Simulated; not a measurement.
**A faulty run on diamond-structure Si, size series (216 atoms)**

Program: an electronic-structure code. The cell: 216 Si.

Contents of input.yaml:

```yaml
crystal:
  lattice:
    - [16.293, 0.0, 0.0]
    - [0.0, 16.293, 0.0]
    - [0.0, 0.0, 16.293]
  atoms:
    - { symbol: Si, position: [0.99688, 0.99996, 0.99518] }
    - { symbol: Si, position: [0.08464, 0.08286, 0.08427] }
    - { symbol: Si, position: [0.99548, 0.16641, 0.16838] }
    - { symbol: Si, position: [0.08347, 0.24506, 0.2552] }
    - { symbol: Si, position: [0.16513, 0.00304, 0.16458] }
    - { symbol: Si, position: [0.25396, 0.08542, 0.25305] }
    - { symbol: Si, position: [0.1707, 0.16849, 0.9994] }
    - { symbol: Si, position: [0.25166, 0.24698, 0.08458] }
    - { symbol: Si, position: [0.00234, 0.00071, 0.33182] }
    - { symbol: Si, position: [0.08579, 0.08464, 0.41574] }
    - { symbol: Si, position: [0.99786, 0.16175, 0.50211] }
    - { symbol: Si, position: [0.0814, 0.25172, 0.58351] }
    - { symbol: Si, position: [0.16507, 0.00126, 0.50641] }
    - { symbol: Si, position: [0.25701, 0.08114, 0.58129] }
    - { symbol: Si, position: [0.17021, 0.16938, 0.3313] }
    - { symbol: Si, position: [0.25084, 0.25003, 0.41567] }
    - { symbol: Si, position: [0.00335, 0.00648, 0.66579] }
    - { symbol: Si, position: [0.08751, 0.08636, 0.75095] }
    [... 192 atom lines left out ...]
    - { symbol: Si, position: [0.66155, 0.83567, 0.83207] }
    - { symbol: Si, position: [0.75364, 0.91908, 0.91142] }
    - { symbol: Si, position: [0.83384, 0.67239, 0.83083] }
    - { symbol: Si, position: [0.92178, 0.75242, 0.91427] }
    - { symbol: Si, position: [0.82643, 0.83744, 0.67202] }
    - { symbol: Si, position: [0.91397, 0.91763, 0.75013] }
kpoints:
  mp_grid: { grid: [1, 1, 1] }
hamiltonian:
  xc: pbe
scf:
  occupations: { method: fixed }
  eigensolver: { kind: { support_functions: { accuracy: medium, spacing: 0.6 } } }
  max_iter: 100
output:
  forces: true
```

Launch:

```bash
> dft run input.yaml --threads 4 --pin off --max-ram 15872MiB --backend cpu --events-out ev --progress --plain --runs-dir out
```

Numbers of over 12 decimals in the logs are rounded to 6 here.

The program printed:

```text
Warning: scf.eigensolver.kind.support_functions: disabling space-group detection — the functions' gradient is summed over unrotated k-points, so no spatial operation reduces the k-mesh or symmetrises the density; time reversal is kept, so that k and −k are solved as one point where they differ and the mesh holds both, and exact exchange and, on two spinor components, a DFT+U term hold to it where the run has them: [...]
settings of this run that can trade accuracy for cost: scf.eigensolver.kind.support_functions [...]
Engine: dft, aarch64-unknown-linux-gnu
Pseudopotentials: kind: paw
Pseudopotential: Si, paw, valence charge 4, recommended cutoff 420 eV (normal), Si.paw
Functional definition: PBE
  parameter kappa = 0.804
  parameter beta = 0.066725
  exchange = pbe_x(kappa = kappa, mu = beta*pi^2/3)
  correlation = pbe_c(beta = beta)
Crystal: 216 atoms, lattice volume = 4325.170 Å³
Basis set: ecut = 420 eV, 84727 PW (Γ), exchange–correlation on 240×240×240 points (8 copies of the dense FFT grid, shifted against one another)
Bands: 519, of which v1, the nominal top of the filled ones, is band 432 counted from 1 (431 counted from 0)
Symmetry: 1 space group operations
k-points: 1
Non-local potential: Si, projectors of the file, l = 0: 2, l = 1: 2, l = 2: 2
PAW form: soft (Blöchl's): semilocal exchange-correlation on the pseudo side does not see the compensation charge
PAW one-centre angular grid: Si, 110 points (default); XC on 64 Gauss nodes
Initial density: superposition of atomic densities (chi_scale 0.1, normalization cell)
Initial wavefunctions: pseudopotential atomic-orbital guess
Functional: x = pbe(κ = 0.804, μ = 0.219515), c = pbe(β = 0.066725)
SCF iter   1: F=—  HF=-137242.194383 eV  |F-HF|=—  |Δ(HF+E_count)|=         —  Δρ=4.24e-2  dr2=6.88e1  ethr=1.00e-1
preconditioner: auto → Resta (q_TF=auto, 2.086 Å⁻¹)  ε∞=19.5  [insulator: Δε(μ)=1.187 eV  Ē_g=7.724 eV  n_scr=690 (ndim 8)  ℏωp=16.6 eV  f_vac=0.000  ε∞_Penn≈5.6]
SCF iter   2: F=—  HF=-137401.961382 eV  |F-HF|=—  |Δ(HF+E_count)|=    1.60e2  Δρ=2.60e-2  dr2=3.21e1  ethr=7.96e-3
SCF iter   3: F=—  HF=-137407.927072 eV  |F-HF|=—  |Δ(HF+E_count)|=    5.97e0  Δρ=8.47e-3  dr2=3.92e0  ethr=3.71e-3  κ⁻¹=1.0e0(r=1)
SCF iter   4: F=—  HF=-137409.674750 eV  |F-HF|=—  |Δ(HF+E_count)|=    1.75e0  Δρ=1.80e-3  dr2=2.57e-1  ethr=4.53e-4  κ⁻¹=1.1e-2(r=2)
SCF iter   5: F=—  HF=-137410.156838 eV  |F-HF|=—  |Δ(HF+E_count)|=   4.82e-1  Δρ=7.18e-4  dr2=1.91e-2  ethr=2.98e-5  κ⁻¹=6.7e-4(r=3)
SCF iter   6: F=—  HF=-137410.271644 eV  |F-HF|=—  |Δ(HF+E_count)|=   1.15e-1  Δρ=8.57e-5  dr2=3.71e-4  ethr=2.21e-6  κ⁻¹=1.5e-5(r=4)
SCF iter   7: F=—  HF=-137410.310676 eV  |F-HF|=—  |Δ(HF+E_count)|=   3.90e-2  Δρ=2.83e-5  dr2=6.60e-5  ethr=4.29e-8  κ⁻¹=1.2e-6(r=5)
SCF iter   8: F=—  HF=-137410.333980 eV  |F-HF|=—  |Δ(HF+E_count)|=   2.33e-2  Δρ=9.03e-6  dr2=7.28e-6  ethr=7.64e-9  κ⁻¹=1.1e-7(r=6)
SCF iter   9: F=-137410.350198 eV  HF=-137410.350198 eV  |F-HF|=1.51e-7  |Δ(HF+E_count)|=   1.62e-2  Δρ=3.95e-6  dr2=1.43e-6  ethr=8.42e-10
SCF 1 converged in 9 iterations: F = -137410.516698 eV  dr2 = 1.43e-6
[...]
SCF converged after 9 iterations
Stability not checked: this state was not tested for a lower state beside it, because the mixer in use, unlike msr1, does not test its closes by its own steps (another_mixer; see scf.mixing.algorithm and scf.lower_state_search)
Free energy (F): -137410.516698 eV
Harris-Foulkes:  -137410.516698 eV  (|F-HF|=1.51e-7)
Internal energy: -137410.516698 eV  (E = F + TS)
E sigma→0 (E₀):  -137410.516698 eV
Fermi energy:    6.222825 eV
--- Per-component energies (eV) ---
  E_band       = 986.548112
  E_kinetic    = 8753.621409
  E_local      = -6226.984878  (includes V_loc(G=0)·N_el)
  E_nonlocal   = 5884.444455
  E_softening  = 5.828177  (part of E_nonlocal)
  E_grid_corr  = -78.565376  (part of E_nonlocal)
  E_hartree    = 1662.419672
  E_xc         = -11982.087534
  E_vxc        = -10136.660382  (∫ρ·V_xc dr)
  E_paw        = -110860.550695  (= ΣΔE_a)
  E_vpaw       = -612.732418  (= ΣTr[D̂ρ^β])
  E_aug_tail   = 0.001266  (compensation charges beyond the density's cutoff)
  E_ewald      = -24641.213893
  E_smearing   = -0.000000  (= −TS)
  E_closure    = 0.000000  (closes the sum)
  E_support_correction = -0.166500  (second-order, or where that is not computed along the SCF)
  E_support_correction_error = 2.0e-3  (of E_support_correction; not in F)
  Σ components = -137410.516698   (vs F -137410.516698, Δ=0.00e0)
--- Forces (eV/Å), atoms counted from 1 ---
  atom   1  Si     1.06349315     0.14647034     0.67754310
  atom   2  Si    -0.73692534     0.52423353    -0.78992838
  atom   3  Si     1.92242487     0.37253582    -0.83659473
  atom   4  Si    -0.63609500     1.37536262    -1.03150205
  atom   5  Si     1.07032347    -0.65769887     0.64284230
  atom   6  Si    -0.83348251     0.01612668    -1.29489712
  atom   7  Si    -1.11239253    -0.46451368     0.06157938
  atom   8  Si    -0.66460747     1.11057595     0.18658967
  atom   9  Si    -0.73039301     0.12894001     0.24854797
  atom  10  Si    -0.00552836    -0.18840724     0.34517504
  atom  11  Si     0.82425113     0.68356486    -0.30952144
  atom  12  Si     0.16763975    -0.24423395    -0.39365331
  atom  13  Si     0.20023635    -0.50111790    -1.00370642
  atom  14  Si    -1.91590453     0.06213907     1.28081978
[...]
atom 215  Si     1.41788350    -0.65473385    -0.82547877
  atom 216  Si     0.98530725     0.30880506    -0.49496062
  max |Σ_I F_I| component: 1.38e0 eV/Å
--- Band table (eV) ---
  k-point 0: bands = ["-5.6796", "-5.2616", "-5.2484", "-5.2119", [... 428 levels ...], "6.8669", "6.8863", "6.8967", "6.9079", "6.9387", "6.9489", "6.9643", "6.9810", "6.9834", "7.0153", "7.0375", "7.0650"]
  guard bands above this table: 75 of the run's 519 bands (output.publish_guard_bands: true publishes all)
settings of this run that can trade accuracy for cost: scf.eigensolver.kind.support_functions [...]
```

It took 69 s on 4 threads of Arm Neoverse V1, shared host; peak memory 3.7 GiB.

Against a sound run (Kohn-Sham DFT, PBE, PAW (set soft_2), plane waves):

* r.m.s. difference of force components: 65.78 meV/Å
* longest difference of force vectors: 246.5 meV/Å
* force difference over r.m.s. force: 8.024 %
* energy difference: -417.5 meV/atom

**Question.** What is wrong with this input, and how is it mended?

A grid far too coarse: support_functions.accuracy = "medium" and support_functions.spacing = 0.6.

The fix is to leave the spacing at the level's default.

The run converged all the same, so the exit status doesn't show the fault.

[Logs are printed without paths, hosts, clocks, repeated set-up lines and the standing remarks that a program may print on its own settings, such as how far it seeks lower states.]

[Hosts, paths, dates, database ids (printed as entryN), source tags and the programs' standing remarks are cut or masked in the printed files.]
